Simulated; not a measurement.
# Stack of 1T-BiTeI under Bi2Te3 quintuple layer, unshifted in a perpendicular field

What dipole does a perpendicular field induce in the stack of 1T-BiTeI under Bi2Te3 quintuple layer, unshifted, and does the gap follow? A positive field points along +c.

Calculated with an electronic-structure code; plane-wave DFT, PBE-D3(BJ), built-in PAW, in the first sound run; inputs show where later runs differ.

## (1) Set-up

The cell holds 8 atoms: 1 I, 3 Bi and 4 Te. Its edges and angles: a = 4.409 Å, b = 4.409 Å, c = 58.426 Å, α = 90.0°, β = 90.0°, γ = 120.0°. Regions: layer 1: 1T-BiTeI, 3 atoms (1 I, 1 Bi and 1 Te); layer 2: Bi2Te3 quintuple layer, 5 atoms (3 Te and 2 Bi). Vacuum lies along c.

## (2) Relaxing the slab

The starting cell is a guess, so the in-plane lattice and the atoms are relaxed first, with the slab cut off from its images along the normal.

Input file input.yaml:

```yaml
crystal:
  lattice:
    - [4.408625, 0.0, 0.0]
    - [-2.2043125, 3.8179812458, 0.0]
    - [0.0, 0.0, 58.4256481363]
  atoms:
    - { symbol: I, position: [0.6666666667, 0.3333333333, 0.3825374765] }
    - { symbol: Bi, position: [0.0, 0.0, 0.4113786212] }
    - { symbol: Te, position: [0.3333333333, 0.6666666667, 0.4377469305] }
    - { symbol: Te, position: [0.3333333333, 0.6666666667, 0.4942289741] }
    - { symbol: Bi, position: [0.6666666667, 0.3333333333, 0.5224699958] }
    - { symbol: Te, position: [0.0, 0.0, 0.5558457488] }
    - { symbol: Bi, position: [0.3333333333, 0.6666666667, 0.5892215018] }
    - { symbol: Te, position: [0.6666666667, 0.3333333333, 0.6174625235] }
  periodic: [true, true, false]
kpoints:
  mp_grid: { grid: [12, 12, 1] }
hamiltonian:
  xc: pbe
  dispersion: d3bj
scf:
  occupations: { method: fermi_dirac, width: 0.05 }
  convergence: { dr2_threshold: 1.0e-09 }
relax:
  f_tol: 0.004
  max_steps: 90
  cell: {}
output:
  write_potential: true
  write_density: true
  volumetric_format: npy
```

Started as:

```
dft run input.yaml --threads 4 --pin off --max-ram 12288MiB --backend cpu --events-out ev --progress --plain --runs-dir out
```

Numbers of over 12 decimals in the logs are rounded to 6 here.

What it wrote:

```text
Warning: relax.cell: scf.convergence.dr2_threshold = 1e-9 eV is looser than the 1.42119547634e-10 eV advised for a relaxation that steers and ends on the stress (1e-10 eV for each atom of the cell: 8, times the square of relax.cell.stress_2d_tol = 0.05 N/m over 23.7 Å (the atoms' height at the walk's start and 5 Å past either face), 2.107e-2 GPa, over a crystal's default 0.05). What an SCF threshold leaves in a stress goes as its square root, and in the free energy as the threshold itself, and one threshold admits the most on a small cell: [figures from the program's tests cut] Set scf.convergence.dr2_threshold to 1.42119547634e-10 eV or tighter. [rest of the remark cut]
Engine: dft, aarch64-unknown-linux-gnu
Pseudopotentials: kind: paw
Pseudopotential: I, paw, valence charge 17, recommended cutoff 420 eV (normal), I.paw
Pseudopotential: Bi, paw, valence charge 15, recommended cutoff 420 eV (normal), Bi.paw
Pseudopotential: Te, paw, valence charge 16, recommended cutoff 420 eV (normal), Te.paw
Functional definition: PBE
  parameter kappa = 0.804
  parameter beta = 0.066725
  exchange = pbe_x(kappa = kappa, mu = beta*pi^2/3)
  correlation = pbe_c(beta = beta)
Crystal: 8 atoms, lattice volume = 983.423 Å³
Basis set: ecut = 420 eV, 19341 PW (Γ), exchange–correlation on 60×60×800 points (8 copies of the dense FFT grid, shifted against one another)
Bands: 76, of which v1, the nominal top of the filled ones, is band 63 counted from 1 (62 counted from 0)
Symmetry: 6 space group operations
Space group: P3m1 (ITA 156), of the structure as read, at distance tolerance 9.9e-5 Å
k-points: 19 of 144 (time reversal used)
Non-local potential: I, projectors of the file, l = 0: 2, l = 1: 2, l = 2: 2, l = 3: 2
Non-local potential: Bi, projectors of the file, l = 0: 2, l = 1: 2, l = 2: 2, l = 3: 2
Non-local potential: Te, projectors of the file, l = 0: 2, l = 1: 2, l = 2: 2, l = 3: 2
PAW form: soft (Blöchl's): semilocal exchange-correlation on the pseudo side does not see the compensation charge
PAW one-centre angular grid: I, 590 points (default); XC on 64 Gauss nodes
PAW one-centre angular grid: Bi, 590 points (default); XC on 64 Gauss nodes
PAW one-centre angular grid: Te, 590 points (default); XC on 64 Gauss nodes
Initial density: superposition of atomic densities (neutral atoms: chi_scale 0, normalization atom), corrected by the library's trained network
Initial wavefunctions: pseudopotential atomic-orbital guess
Functional: x = pbe(κ = 0.804, μ = 0.219515), c = pbe(β = 0.066725)
SCF iter   1: F=—  HF=-72626.832113 eV  |F-HF|=—  |Δ(HF+E_count)|=         —  Δρ=8.64e-4  dr2=9.22e-2  ethr=1.77e-3  ⟨swp⟩=17.3  Hψ=9251  notcnv=0  defer=21
preconditioner: auto → LDOS  [insulator: Δε(μ)=0.222 eV  Ē_g=8.774 eV  σ=0.050 eV  W_gap=0.58  n_scr=150 (ndim 8)  ℏωp=8.0 eV  f_vac=0.703  D(μ)=0.24/eV (n_scr^D=2)  ε∞_Penn≈1.8  β→1.0]
SCF iter   2: F=—  HF=-72627.061764 eV  |F-HF|=—  |Δ(HF+E_count)|=   2.30e-1  Δρ=3.80e-3  dr2=3.72e0  ethr=7.31e-5  ⟨swp⟩=4.7  Hψ=3725  notcnv=0  defer=93
SCF iter   3: F=—  HF=-72626.838822 eV  |F-HF|=—  |Δ(HF+E_count)|=   2.23e-1  Δρ=9.06e-4  dr2=1.79e-1  ethr=7.31e-5  ⟨swp⟩=4.6  Hψ=3105  notcnv=0  defer=93
SCF iter   4: F=—  HF=-72626.828562 eV  |F-HF|=—  |Δ(HF+E_count)|=   1.03e-2  Δρ=4.19e-4  dr2=3.06e-2  ethr=7.31e-5  ⟨swp⟩=3.5  Hψ=2329  notcnv=0  defer=71
SCF iter   5: F=—  HF=-72626.826128 eV  |F-HF|=—  |Δ(HF+E_count)|=   2.43e-3  Δρ=1.19e-4  dr2=9.03e-4  ethr=2.43e-5  ⟨swp⟩=2.1  Hψ=1808  notcnv=0  defer=71
SCF iter   6: F=—  HF=-72626.826163 eV  |F-HF|=—  |Δ(HF+E_count)|=   3.48e-5  Δρ=6.53e-5  dr2=5.58e-4  ethr=7.16e-7  ⟨swp⟩=2.9  Hψ=2308  notcnv=0  defer=71
SCF iter   7: F=—  HF=-72626.826132 eV  |F-HF|=—  |Δ(HF+E_count)|=   3.13e-5  Δρ=2.31e-5  dr2=2.14e-5  ethr=4.42e-7  ⟨swp⟩=2.0  Hψ=1494  notcnv=0  defer=71
SCF iter   8: F=—  HF=-72626.826159 eV  |F-HF|=—  |Δ(HF+E_count)|=   2.77e-5  Δρ=1.32e-5  dr2=2.26e-6  ethr=1.70e-8  ⟨swp⟩=2.9  Hψ=2595  notcnv=0  defer=71
SCF iter   9: F=—  HF=-72626.826252 eV  |F-HF|=—  |Δ(HF+E_count)|=   9.23e-5  Δρ=6.75e-6  dr2=3.57e-7  ethr=1.79e-9  ⟨swp⟩=3.0  Hψ=2232  notcnv=0  defer=71
SCF iter  10: F=—  HF=-72626.826252 eV  |F-HF|=—  |Δ(HF+E_count)|=   6.66e-7  Δρ=2.32e-6  dr2=2.41e-7  ethr=2.84e-10  ⟨swp⟩=2.9  Hψ=2900  notcnv=0  defer=71
SCF iter  11: F=—  HF=-72626.826252 eV  |F-HF|=—  |Δ(HF+E_count)|=   4.73e-9  Δρ=1.08e-6  dr2=5.53e-8  ethr=1.92e-10  ⟨swp⟩=2.9  Hψ=2048  notcnv=0  defer=71
SCF iter  12: F=—  HF=-72626.826252 eV  |F-HF|=—  |Δ(HF+E_count)|=   7.42e-9  Δρ=8.31e-7  dr2=1.10e-7  ethr=4.39e-11  ⟨swp⟩=3.1  Hψ=2241  notcnv=0  defer=71
SCF iter  13: F=—  HF=-72626.826252 eV  |F-HF|=—  |Δ(HF+E_count)|=   2.46e-9  Δρ=3.42e-7  dr2=1.21e-9  ethr=4.39e-11  ⟨swp⟩=1.8  Hψ=1520  notcnv=0  defer=71
SCF iter  14: F=-72626.826252 eV  HF=-72626.826252 eV  |F-HF|=4.48e-9  |Δ(HF+E_count)|=   4.53e-9  Δρ=2.18e-7  dr2=3.84e-10  ethr=1.00e-12  ⟨swp⟩=11.5  Hψ=10175  notcnv=0
SCF 1 converged in 14 iterations: F = -72626.826252 eV  dr2 = 3.84e-10
  greatest PAW one-centre occupation: 0.999 electrons in one spin orbital (limit 2), on the I atom at site 0 (counted from 0), in its partial waves of l = 2
relax step   1: F+E_penalty+E_count = -72626.82625233 eV  Δ(F+E_penalty+E_count) = +0.000e0 eV  max|allowed force component| = 1.733e0 eV/Å  Δτ_max = 0.0000 Å  P = +3.655 N/m  Ω = 983.423 Å³  fix = [c, alpha, beta]  reactions: c +0.000 N/m  (14 SCF iters, accepted)
Crystal: 8 atoms, lattice volume = 990.471 Å³
Basis set: ecut = 420 eV, 19497 PW (Γ), exchange–correlation on 60×60×800 points (8 copies of the dense FFT grid, shifted against one another)
Initial density: handed on by an earlier stage of this run
Initial wavefunctions: those handed on with the density
iter 1 solved again at ethr=9.52e-5 eV; its pass at ethr=3.10e-3 eV (dr2=1.20e-1 eV) is discarded
SCF iter   1: F=—  HF=-72627.141309 eV  |F-HF|=—  |Δ(HF+E_count)|=         —  Δρ=1.45e-3  dr2=1.61e-1  ethr=9.52e-5  ⟨swp⟩=4.4  Hψ=7872  notcnv=0
eigensolver tolerance schedule calibrated: the retry pair's looser diagonalisation under-reported the residual by θ = 0.25 (0.17/decade); ethr = c·dr2/N_el runs at the constant in force after the calibration composes with the one it found (an armed cap, an earlier calibration), c = 3.6e-2
preconditioner: auto → LDOS  [insulator: Δε(μ)=0.205 eV  Ē_g=8.660 eV  σ=0.050 eV  W_gap=0.68  n_scr=148 (ndim 8)  ℏωp=8.0 eV  f_vac=0.699  D(μ)=0.14/eV (n_scr^D=2)  ε∞_Penn≈1.9  β→1.0]
[...]
relax step   4: F+E_penalty+E_count = -72627.38333674 eV  Δ(F+E_penalty+E_count) = -1.003e-1 eV  max|allowed force component| = 2.152e-1 eV/Å  Δτ_max = 0.2000 Å  P = +0.040 N/m  Ω = 968.321 Å³  energy of the carried Pulay correction = +7.394e-4 eV  fix = [c, alpha, beta]  reactions: c +0.000 N/m  (14 SCF iters, accepted)
[...]
relax step   5: F+E_penalty+E_count = -72627.43270506 eV  Δ(F+E_penalty+E_count) = -4.937e-2 eV  max|allowed force component| = 5.156e-2 eV/Å  Δτ_max = 0.2000 Å  P = +0.104 N/m  Ω = 957.386 Å³  energy of the carried Pulay correction = +1.282e-3 eV  fix = [c, alpha, beta]  reactions: c +0.000 N/m  (16 SCF iters, accepted)
[...]
relax step   6: F+E_penalty+E_count = -72627.43272229 eV  Δ(F+E_penalty+E_count) = -1.723e-5 eV  max|allowed force component| = 2.331e-1 eV/Å  Δτ_max = 0.1526 Å  P = -0.718 N/m  Ω = 959.593 Å³  energy of the carried Pulay correction = +1.172e-3 eV  fix = [c, alpha, beta]  reactions: c -0.000 N/m  (15 SCF iters, accepted)
[...]
relax step   7: F+E_penalty+E_count = -72627.44277823 eV  Δ(F+E_penalty+E_count) = -1.006e-2 eV  max|allowed force component| = 2.999e-3 eV/Å  Δτ_max = 0.0294 Å  P = -0.021 N/m  Ω = 953.742 Å³  energy of the carried Pulay correction = +1.464e-3 eV  fix = [c, alpha, beta]  reactions: c -0.000 N/m  (11 SCF iters, accepted)
Initial wavefunctions: pseudopotential atomic-orbital guess (no wavefunctions were taken with the density)
iter 1 solved again at ethr=1.74e-6 eV; its pass at ethr=3.10e-3 eV (dr2=2.19e-3 eV) is discarded
SCF iter   1: F=—  HF=-72627.441258 eV  |F-HF|=—  |Δ(HF+E_count)|=         —  Δρ=1.87e-5  dr2=5.90e-7  ethr=1.74e-6  ⟨swp⟩=5.9  Hψ=14486  notcnv=0
eigensolver tolerance schedule: the retry pair's looser diagonalisation over-reported the residual by 3705.01 of it (diagonalisation noise at an unbounded share of the residual, at the tolerance the schedule requests for it); recorded, not acted on — ethr = c·dr2/N_el stays at c = 1.0e-1
preconditioner: auto → Resta (q_TF=auto, 1.947 Å⁻¹)  ε∞=1.9  [insulator: Δε(μ)=0.922 eV  Ē_g=8.525 eV  σ=0.050 eV  W_gap=1.00  n_scr=150 (ndim 8)  ℏωp=8.2 eV  f_vac=0.680  D(μ)=0.00/eV (n_scr^D=0)  ε∞_Penn≈1.9  vacuum switching on, ρ_ref=5.3e-3 e/Å³]
SCF iter   2: F=—  HF=-72627.441341 eV  |F-HF|=—  |Δ(HF+E_count)|=   8.32e-5  Δρ=8.84e-6  dr2=1.44e-7  ethr=4.68e-10  ⟨swp⟩=5.1  Hψ=4697  notcnv=0
SCF iter   3: F=—  HF=-72627.441342 eV  |F-HF|=—  |Δ(HF+E_count)|=   2.77e-7  Δρ=2.72e-6  dr2=1.62e-6  ethr=1.14e-10  ⟨swp⟩=3.5  Hψ=3033  notcnv=0  recentre
SCF iter   4: F=—  HF=-72627.441342 eV  |F-HF|=—  |Δ(HF+E_count)|=   5.39e-8  Δρ=2.11e-6  dr2=5.72e-7  ethr=1.14e-10  ⟨swp⟩=2.3  Hψ=1760  notcnv=0
SCF iter   5: F=—  HF=-72627.441342 eV  |F-HF|=—  |Δ(HF+E_count)|=   1.22e-8  Δρ=1.03e-6  dr2=4.78e-8  ethr=1.14e-10  ⟨swp⟩=1.5  Hψ=1487  notcnv=0
SCF iter   6: F=—  HF=-72627.441342 eV  |F-HF|=—  |Δ(HF+E_count)|=   1.27e-9  Δρ=6.14e-7  dr2=1.55e-9  ethr=3.79e-11  ⟨swp⟩=1.5  Hψ=1555  notcnv=0
SCF iter   7: F=-72627.441342 eV  HF=-72627.441342 eV  |F-HF|=1.02e-10  |Δ(HF+E_count)|=   1.00e-9  Δρ=1.59e-7  dr2=4.65e-10  ethr=1.00e-12  ⟨swp⟩=19.4  Hψ=11616  notcnv=0
SCF 8 converged in 7 iterations: F = -72627.441342 eV  dr2 = 4.65e-10
relax step   8: F+E_penalty+E_count = -72627.44134170 eV  Δ(F+E_penalty+E_count) = +1.437e-3 eV  max|allowed force component| = 2.980e-3 eV/Å  Δτ_max = 0.0000 Å  P = -0.022 N/m  Ω = 953.742 Å³  fix = [c, alpha, beta]  reactions: c -0.000 N/m  stress off target by 2.25e-2 N/m on what of the cell is left free  SCF on the basis re-selected at this cell (its energy is not comparable with the rows above)  (7 SCF iters)
basis re-selected at this cell: Δ(F+E_penalty+E_count) = +1.437e-3 eV, ΔP = -0.002 N/m vs the last step (what re-selecting the basis moved, of the pressure what is left beyond the Pulay correction that the steps carried, after the strain that the cell walked since its last selection, with what the two solves' SCF thresholds leave and, on support functions, any second-order correction that the steps lacked; it is no m [...]
WARN: The output density's exchange-correlation potential varies sharply where the density is thin. Do not read a vacuum level from v_tot or v_xc, or from such a field of the output density. On a cell that repeats whose density bears no net charge and no dipole along the vacuum's axis use v_es (v_loc + v_h of the components); under efield.dipole_correction with no amplitude use v_es + v_field, which holds any externa [...]
SCF converged after 7 iterations
Free energy (F): -72627.441342 eV
Harris-Foulkes:  -72627.441342 eV  (|F-HF|=1.02e-10)
Internal energy: -72627.441336 eV  (E = F + TS)
E sigma→0 (E₀):  -72627.441339 eV
Entropy (-TS):   -0.000006 eV (-0.001 meV/atom)
Fermi energy:    -4.837305 eV
--- Per-component energies (eV) ---
  E_band       = -3484.134888
  E_kinetic    = 1813.768304
  E_local      = -769541.148029  (includes V_loc(G=0)·N_el)
  E_nonlocal   = 352.155937
  E_hartree    = 383831.180190
  E_xc         = -1079.910509
  E_vxc        = -978.143693  (∫ρ·V_xc dr)
  E_paw        = -55453.354614  (= ΣΔE_a)
  E_vpaw       = -2793.132296  (= ΣTr[D̂ρ^β])
  E_aug_tail   = -0.002029  (compensation charges beyond the density's cutoff)
  E_ewald      = 367452.715997
  E_disp       = -2.846582  (pairwise vdW)
  E_smearing   = -0.000006  (= −TS)
  E_closure    = 0.000000  (closes the sum)
  Σ components = -72627.441342   (vs F -72627.441342, Δ=0.00e0)
--- Forces (eV/Å), atoms counted from 1 ---
  atom   1  I      0.00000000     0.00000000     0.00297973
  atom   2  Bi     0.00000000     0.00000000    -0.00162021
  atom   3  Te     0.00000000    -0.00000000     0.00009276
  atom   4  Te     0.00000000     0.00000000     0.00003274
  atom   5  Bi     0.00000000    -0.00000000    -0.00074590
  atom   6  Te    -0.00000000    -0.00000000     0.00195404
  atom   7  Bi    -0.00000000     0.00000000    -0.00264829
  atom   8  Te     0.00000000    -0.00000000    -0.00004444
  max |Σ_I F_I| component: 4.29e-7 eV/Å
--- 2D stress c σ (N/m, compression-positive) ---
       -0.022488      -0.000000      -0.000000
       -0.000000      -0.022488      -0.000000
       -0.000000      -0.000000      -0.000000
  P = ½ c Tr σ = -0.0225 N/m
--- Band table (eV; the first three rows and the last of 19) ---
  k-point 0: bands = [... 59 lower, -6.1262, -5.8122, -5.8122, -5.5078, -4.4419, -4.1082, -3.9206, -3.9206, ... 9 higher]
  k-point 1: bands = [... 59 lower, -6.0753, -5.7761, -5.6605, -5.3737, -4.2263, -3.8620, -3.8106, -3.7820, ... 9 higher]
  k-point 2: bands = [... 59 lower, -5.9518, -5.8311, -5.7762, -5.4150, -4.0339, -3.7156, -3.5785, -3.4173, ... 9 higher]
  k-point 18: bands = [... 59 lower, -6.7477, -6.3460, -6.0154, -5.9428, -3.6766, -3.1259, -3.0854, -2.8176, ... 9 higher]
  the weakly bound empty levels are not read free of the cell's end (no_gap_told)
--- Relaxed structure (7 steps of the walk, 7 accepted, 1 SCFs on fresh bases) ---
  F+E_penalty+E_count = -72627.44134170 eV   max|allowed force component| = 2.980e-3 eV/Å   (the final SCF, on the basis selected at the relaxed cell)
  cell:  # Å, volume = 953.7416 Å³
    - [4.341585, -4.96198386450892e-18, 0]
    - [-2.170792, 3.759923, 0]
    - [0, 0, 58.4256481363]
  atoms:
    - { symbol: I, position: [0.666667, 0.333333, 0.366391] }
    - { symbol: Bi, position: [-9.146249624913773e-18, 0, 0.402054] }
    - { symbol: Te, position: [0.333333, 0.666667, 0.431774] }
    - { symbol: Te, position: [0.333333, 0.666667, 0.497135] }
    - { symbol: Bi, position: [0.666667, 0.333333, 0.527067] }
    - { symbol: Te, position: [6.156045911277902e-18, 0, 0.562122] }
    - { symbol: Bi, position: [0.333333, 0.666667, 0.597253] }
    - { symbol: Te, position: [0.666667, 0.333333, 0.627097] }
```

It took 8.1 min on 4 threads of Arm Neoverse V1, shared host; peak memory 2.3 GiB.

Step by step:

```
step  energy less that of the first step (eV)  largest force component (eV/Å)  volume (Å³)
   1                                   0.0000                          1.7325       983.42
   2                                  -0.3010                          0.7109       990.47
   3                                  -0.4568                          0.4674       977.38
   4                                  -0.5571                          0.2152       968.32
   5                                  -0.6065                          0.0516       957.39
   6                                  -0.6065                          0.2331       959.59
   7                                  -0.6165                          0.0030       953.74
  8*                                  -0.6151                          0.0030       953.74
```

Relaxation steps marked * repeat the geometry before them on a plane-wave basis chosen anew for their cell, so energy and pressure can jump there.

Forces are held to the 6 operations that the run works with; a distortion that breaks them can't arise in this run.

```
cell as run  before  after  change
      a (Å)   4.409  4.342  -1.5 %
      b (Å)   4.409  4.342  -1.5 %
```

The atoms that moved most (Å, along periodic axes as changes of fractional coordinates times the final cell, across vacuum about the mean position):

```
atom     dx     dy      dz  length
  I1  0.000  0.000  -0.943   0.943
 Te8  0.000  0.000   0.563   0.563
 Bi2  0.000  0.000  -0.545   0.545
 Bi7  0.000  0.000   0.469   0.469
 Te6  0.000  0.000   0.367   0.367
 Te3  0.000  0.000  -0.349   0.349
 Bi5  0.000  0.000   0.269   0.269
 Te4  0.000  0.000   0.170   0.170
```

The lattice constant a goes from 4.409 to 4.342 Å.

[end of part 1 of 4]

[Logs are printed without paths, hosts, clocks, repeated set-up lines and the standing remarks that a program may print on its own settings, such as how far it seeks lower states.]

[Hosts, paths, dates, database ids (printed as entryN), source tags and the programs' standing remarks are cut or masked in the printed files.]

[Maps of the electrostatic potential energy from the program leave out the sawtooth potential of an applied field or a dipole correction, so their vacuum need not be flat; planar profiles and work functions include it.]
